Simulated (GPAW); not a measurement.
```cif
data_ir4o
_symmetry_space_group_name_H-M 'P 1'
_symmetry_Int_Tables_number 1
_cell_length_a 2.7153
_cell_length_b 2.7153
_cell_length_c 22.0029
_cell_angle_alpha 90.000
_cell_angle_beta 90.000
_cell_angle_gamma 60.000
_cell_volume 140.49
loop_
_atom_site_label
_atom_site_type_symbol
_atom_site_fract_x
_atom_site_fract_y
_atom_site_fract_z
_atom_site_occupancy
Ir1 Ir 0.00000 0.00000 0.31814 1
Ir2 Ir 0.33333 0.33333 0.41890 1
Ir3 Ir 0.66667 0.66667 0.51838 1
Ir4 Ir 0.00000 0.00000 0.62637 1
O5 O 0.66667 0.66667 0.68296 1
_calc_subject 'O/Ir(111): work function by functional and basis'
_calc_method 'GPAW, PAW setups; slab in vacuum (and 2 further levels or steps)'
_calc_program 'GPAW 26.7.0'
_calc_settings_of_one_run 'mode pw, cutoff 500 eV, PBE, k mesh (13, 13), fermi-dirac smearing, smearing width 0.1 eV, nbands 160, dipole on, probe 4.8 Å'
_calc_cost '9 runs, 53 min in all on 1 thread of Arm Neoverse V1, shared host (the runs of this entry)'
_calc_notes 'This run has no spin polarisation, although Ir can carry a moment. The in-plane lattice was kept as typed, which isn’t the functional’s own and leaves some strain; spin-orbit coupling and temperature are left out.'
_calc_work_function_upper_and_lower_face '5.682 and 5.488 eV'
_calc_dipole_along_the_normal '-0.00643 e Å'
```

[Logs are printed without paths, hosts, clocks, repeated set-up lines and the standing remarks that a program may print on its own settings, such as how far it seeks lower states.]

[Hosts, paths, dates, database ids (printed as entryN), source tags and the programs' standing remarks are cut or masked in the printed files.]
